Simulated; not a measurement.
# As (buckled honeycomb monolayer): band edges against the vacuum level

Wanted: ionisation potential and electron affinity of As (buckled honeycomb monolayer) from density functionals and G0W0.

Method: density functionals and G0W0, plane waves, PAW, Coulomb interaction cut off across the vacuum.

Report form: the programs' logs are mostly left out.

### Step 1. The starting structure

The cell holds 2 atoms: 2 As. Cell: a = 3.544 Å, b = 3.544 Å, c = 26.000 Å, α = 90.0°, β = 90.0°, γ = 120.0°. Vacuum lies along c.

As a file:

```cif
data_structure
_symmetry_space_group_name_H-M 'P 1'
_symmetry_Int_Tables_number 1
_cell_length_a 3.5443
_cell_length_b 3.5443
_cell_length_c 26.0000
_cell_angle_alpha 90.000
_cell_angle_beta 90.000
_cell_angle_gamma 120.000
_cell_volume 282.86
loop_
_atom_site_label
_atom_site_type_symbol
_atom_site_fract_x
_atom_site_fract_y
_atom_site_fract_z
_atom_site_occupancy
As1 As 0.33333 0.66667 0.47329 1
As2 As 0.66667 0.33333 0.52671 1
```

The structure was relaxed with PBEsol. The runs that relaxed it are not among those shown. The Coulomb interaction is cut off across the vacuum.

### Step 2. PBEsol, 6×6×1 mesh

Levels along a band path, at the cheap level, show where the edges lie and whether the meshes to come will hold them.

This step: DFT, PBEsol, plane waves, PAW; PAW set soft_1.

input.yaml reads:

```yaml
crystal:
  lattice:
    - [3.5443329079, 0.0, 0.0]
    - [-1.7721664539, 3.0694823377, 0.0]
    - [0.0, 0.0, 26.0]
  atoms:
    - { symbol: As, position: [0.3333333333, 0.6666666667, 0.4732851741] }
    - { symbol: As, position: [0.6666666667, 0.3333333333, 0.5267148259] }
  periodic: [true, true, false]
kpoints:
  mp_grid: { grid: [6, 6, 1] }
  band_path:
    path:
      - [0, 0, 0]
      - [0.5, 0, 0]
      - [0.3333333333333, 0.3333333333333, 0]
      - [0, 0, 0]
    npoints: 10
hamiltonian:
  xc: pbesol
  pseudopotentials: { kind: paw, paw: { folder: soft_1 }, xc_functional: pbe }
scf:
  occupations: { method: fermi_dirac, width: 0.02 }
  n_extra_bands: 4
output:
  eigenvalues: true
  forces: true
  stress: true
  write_density: true
  write_potential: true
  elf: true
  volumetric_format: npy
```

Launch:

```bash
dft run input.yaml --threads 4 --pin off --max-ram 17510MiB --backend cpu --events-out ev --progress --plain --runs-dir out
```

Run time: 2.1 s. Hardware: 4 threads of Arm Neoverse V1, shared host; peak memory 0.49 GiB.

This step gave:

* filled bands: 15
* gap: 1.476 eV
* valence top at: Γ
* conduction bottom at: k = (0.300, 0.000, 0.000)
* least direct gap: 2.082 eV
* cell height: 26.00 Å
* thickness between outer atoms: 1.389 Å
* ionisation potential (top face): 5.284 eV
* electron affinity (top face): 3.808 eV

The gap is indirect, with the least direct gap 0.61 eV higher.

Planar mean of the electrostatic potential energy against height above the sheet's middle:

```csv
height above the sheet's middle (Å),planar mean of the electrostatic potential energy (eV)
-5.0,-3.5e-4
-4.5,-0.00130
-4.0,-0.00510
-3.5,-0.0192
-3.0,-0.0740
-2.5,-0.293
-2.0,-1.17
-1.5,-4.88
-1.0,-7.17
-0.5,-7.84
0.0,-11.6
0.5,-7.84
1.0,-7.17
1.5,-4.88
2.0,-1.17
2.5,-0.293
3.0,-0.0740
3.5,-0.0192
4.0,-0.00510
4.5,-0.00130
5.0,-3.5e-4
```

### Step 3. HSE06, 6×6×1 mesh

HSE06 mixes in a quarter of exact exchange at short range. Exchange couples all pairs of k points, which makes a full band path dear, so levels are read on the mesh and at chosen points.

This step: DFT, HSE06, plane waves, PAW; PAW set soft_1.

input.yaml reads:

```yaml
crystal:
  lattice:
    - [3.5443329079, 0.0, 0.0]
    - [-1.7721664539, 3.0694823377, 0.0]
    - [0.0, 0.0, 26.0]
  atoms:
    - { symbol: As, position: [0.3333333333, 0.6666666667, 0.4732851741] }
    - { symbol: As, position: [0.6666666667, 0.3333333333, 0.5267148259] }
  periodic: [true, true, false]
kpoints:
  mp_grid: { grid: [6, 6, 1] }
  band_path:
    path:
      - [0.0, 0.0, 0.0]
      - [0.5, 0.0, 0.0]
      - [0.3333333333, 0.3333333333, 0.0]
      - [0.3, 0.0, 0.0]
    npoints: 1
hamiltonian:
  xc: hse06
  pseudopotentials: { kind: paw, paw: { folder: soft_1 } }
scf:
  occupations: { method: fixed }
  n_extra_bands: 4
  convergence: { dr2_threshold: 1.0e-10 }
output:
  eigenvalues: true
```

Elapsed: 42 s, on 4 threads; peak memory 3 GiB.

This step gave:

| Quantity | Value |
| --- | --- |
| gap | 2.146 eV |
| valence top at | Γ |
| conduction bottom at | k = (0.000, 0.333, 0.000) |
| least direct gap | 2.941 eV |
| cell height | 26.00 Å |
| thickness between outer atoms | 1.389 Å |
| ionisation potential (top face) | 5.675 eV |
| electron affinity (top face) | 3.529 eV |
| exact-exchange fraction | 0.25 |

The gap stands +0.67 eV against PBEsol.

### Step 4. PBE0, 6×6×1 mesh

PBE0 differs from HSE06 by long-range exchange, so the pair shows what that tail is worth.

This step: DFT, PBE0, plane waves, PAW; PAW set soft_1.

input.yaml: that of step 3 with these lines changed.

```diff
@@ -19,3 +19,3 @@
 hamiltonian:
-  xc: hse06
+  xc: pbe0
   pseudopotentials: { kind: paw, paw: { folder: soft_1 } }
@@ -24,3 +24,2 @@
   n_extra_bands: 4
-  convergence: { dr2_threshold: 1.0e-10 }
 output:
```

The job ended after 41 s (4 threads; peak memory 3 GiB; 2.6 min of CPU time).

Numbers from this step:

```
gap                             : 2.800 eV
valence top at                  : Γ
conduction bottom at            : k = (0.000, 0.333, 0.000)
least direct gap                : 3.587 eV
ionisation potential (top face) : 6.001 eV
electron affinity (top face)    : 3.201 eV
```

The gap stands +1.32 eV against PBEsol.

### Step 5. G0W0@PBEsol, 105 bands, 6×6×1 mesh

G0W0 replaces the xc potential by the self-energy, built once from these orbitals. Only a window of levels is corrected, while the sums run over the empty bands that the input names. This step takes PAW set soft_1 files.

This step: G0W0 on PBEsol, plane waves, PAW; PAW set soft_1.

input.yaml reads:

```yaml
crystal:
  lattice:
    - [3.5443329079, 0.0, 0.0]
    - [-1.7721664539, 3.0694823377, 0.0]
    - [0.0, 0.0, 26.0]
  atoms:
    - { symbol: As, position: [0.3333333333, 0.6666666667, 0.4732851741] }
    - { symbol: As, position: [0.6666666667, 0.3333333333, 0.5267148259] }
  periodic: [true, true, false]
kpoints:
  mp_grid: { grid: [6, 6, 1] }
hamiltonian:
  xc: pbesol
  pseudopotentials: { kind: paw, paw: { folder: soft_1 }, xc_functional: pbe }
scf:
  occupations: { method: fixed }
gw:
  n_empty_bands: 90
  ecut_chi: 27.0
  qp_bands: [v2, c2]
  qp_kpoints: band_edges
  screening: { model: contour_deformation }
```

Wall time 13 s (4 threads); peak memory 0.61 GiB; 49 s of CPU time.

This step gave:

```yaml
bands_summed: 105
plane_waves_in_the_screening_matrix: 113
g0w0_gap_on_the_mesh: 2.088 eV
k_of_the_valence_top: 0, 0, 0
k_of_the_conduction_bottom: 0, 0.3333, 0
starting_gap_on_the_mesh: 1.480 eV
least_direct_g0w0_gap_on_the_computed_points: 3.014 eV
```

The gap on the mesh goes from 1.48 eV to 2.09 eV, a correction of +0.61 eV. Between the two edge states, bare exchange in place of the xc potential would open the gap by 4.84 eV, and correlation takes back 4.24 eV.

### Step 6. G0W0@PBEsol, 269 bands, 6×6×1 mesh

Bands and screening cutoff are moved together, since each hides the error of the other.

input.yaml: that of step 5 with these lines changed.

```diff
@@ -17,4 +17,4 @@
 gw:
-  n_empty_bands: 90
-  ecut_chi: 27.0
+  n_empty_bands: 254
+  ecut_chi: 54.0
   qp_bands: [v2, c2]
```

Elapsed: 45 s, on 4 threads; peak memory 1.3 GiB; 2.9 min of CPU time.

Numbers from this step:

```
bands summed                                 : 269
plane waves in the screening matrix          : 259
G0W0 gap on the mesh                         : 2.247 eV
k of the valence top                         : 0, 0, 0
k of the conduction bottom                   : 0, 0.3333, 0
starting gap on the mesh                     : 1.480 eV
least direct G0W0 gap on the computed points : 3.127 eV
```

Against the run with 6×6×1 mesh, 90 empty bands, screening to 27 eV, PAW set soft_1 files, the gap moves by +0.16 eV.

### Step 7. G0W0@PBEsol, 563 bands, 6×6×1 mesh

input.yaml: that of step 6 with these lines changed.

```diff
@@ -16,5 +16,6 @@
   occupations: { method: fixed }
+  convergence: { dr2_threshold: 1.0e-10 }
 gw:
-  n_empty_bands: 254
-  ecut_chi: 54.0
+  n_empty_bands: 548
+  ecut_chi: 90.0
   qp_bands: [v2, c2]
```

It took 3.6 min on 4 threads; peak memory 3.1 GiB; 14 min of CPU time.

Numbers from this step:

- bands summed: 563
- plane waves in the screening matrix: 551
- G0W0 gap on the mesh: 2.397 eV
- k of the valence top: 0, 0, 0
- k of the conduction bottom: 0, 0.3333, 0
- starting gap on the mesh: 1.480 eV
- least direct G0W0 gap on the computed points: 3.221 eV

Against the run with 6×6×1 mesh, 254 empty bands, screening to 54 eV, PAW set soft_1 files, the gap moves by +0.15 eV.

### Step 8. G0W0@PBEsol, 1022 bands, 6×6×1 mesh

input.yaml: that of step 7 with these lines changed.

```diff
@@ -16,6 +16,5 @@
   occupations: { method: fixed }
-  convergence: { dr2_threshold: 1.0e-10 }
 gw:
-  n_empty_bands: 548
-  ecut_chi: 90.0
+  n_empty_bands: 1007
+  ecut_chi: 135.0
   qp_bands: [v2, c2]
```

The job ended after 17 min (4 threads; peak memory 7.2 GiB).

Numbers from this step:

* bands summed: 1022
* plane waves in the screening matrix: 1027
* G0W0 gap on the mesh: 2.451 eV
* k of the valence top: 0, 0, 0
* k of the conduction bottom: 0, 0.3333, 0
* starting gap on the mesh: 1.480 eV
* least direct G0W0 gap on the computed points: 3.227 eV

Against the run with 6×6×1 mesh, 548 empty bands, screening to 90 eV, PAW set soft_1 files, the gap moves by +0.05 eV.

### Step 9. Edges on one scale

Energies in eV below the vacuum level of the top face. Times are wall times on 4 threads of Arm Neoverse V1, shared host, good to a factor of about two.

```csv
level,mesh,ionisation potential,electron affinity,difference,time
PBEsol,6×6×1,5.28,3.81,1.48,2.1 s
HSE06,6×6×1,5.67,3.53,2.15,42 s
PBE0,6×6×1,6.00,3.20,2.80,41 s
"G0W0@PBEsol, 105 bands",6×6×1,5.10,3.01,2.09,13 s
"G0W0@PBEsol, 269 bands",6×6×1,5.48,3.23,2.25,45 s
"G0W0@PBEsol, 563 bands",6×6×1,5.78,3.39,2.40,3.6 min
"G0W0@PBEsol, 1022 bands",6×6×1,5.93,3.48,2.45,17 min
```

### Step 10. What came out

- PBEsol: IP 5.28 eV, EA 3.81 eV
- HSE06: IP 5.67 eV, EA 3.53 eV
- PBE0: IP 6.00 eV, EA 3.20 eV
- G0W0@PBEsol, 1022 bands (short of the band limit): IP 5.93 eV, EA 3.48 eV
- estimated G0W0 limit: IP 6.12 eV, EA 3.60 eV
- known limits: not at the basis limit; coarse mesh for a sheet; no spin-orbit coupling

From 105 to 1022 bands the ionisation potential grows by +0.83 eV while the gap changes by +0.36 eV. A line in one over the bands estimates limits of 6.12 eV and 3.60 eV; the pair below gives 6.06 eV for the first, so the estimate is still climbing and is likely low. Against PBEsol, G0W0 at that limit moves the valence edge by −0.84 eV and the conduction edge by +0.20 eV. Absolute G0W0 levels, the valence edge above all, usually converge more slowly with bands than the gap, and all values hold for this one mesh. The mesh in the plane is coarse for a sheet; gap and any exciton binding can still move on denser ones. The many-body steps are scalar-relativistic: spin-orbit coupling is not in them.

[Paths, hosts, dates, memory and timing lines, banners, echoed tables and standing remarks are left out of the program output.]

[Logs are printed without paths, hosts, clocks, repeated set-up lines and the standing remarks that a program may print on its own settings, such as how far it seeks lower states.]

[Runs of the session that timed out or met a known fault of the program may be left out.]

[Cells called generated may have been cut or substituted from an entry of the Crystallography Open Database or the Materials Project.]

[Hosts, paths, dates, database ids (printed as entryN), source tags and the programs' standing remarks are cut or masked in the printed files.]
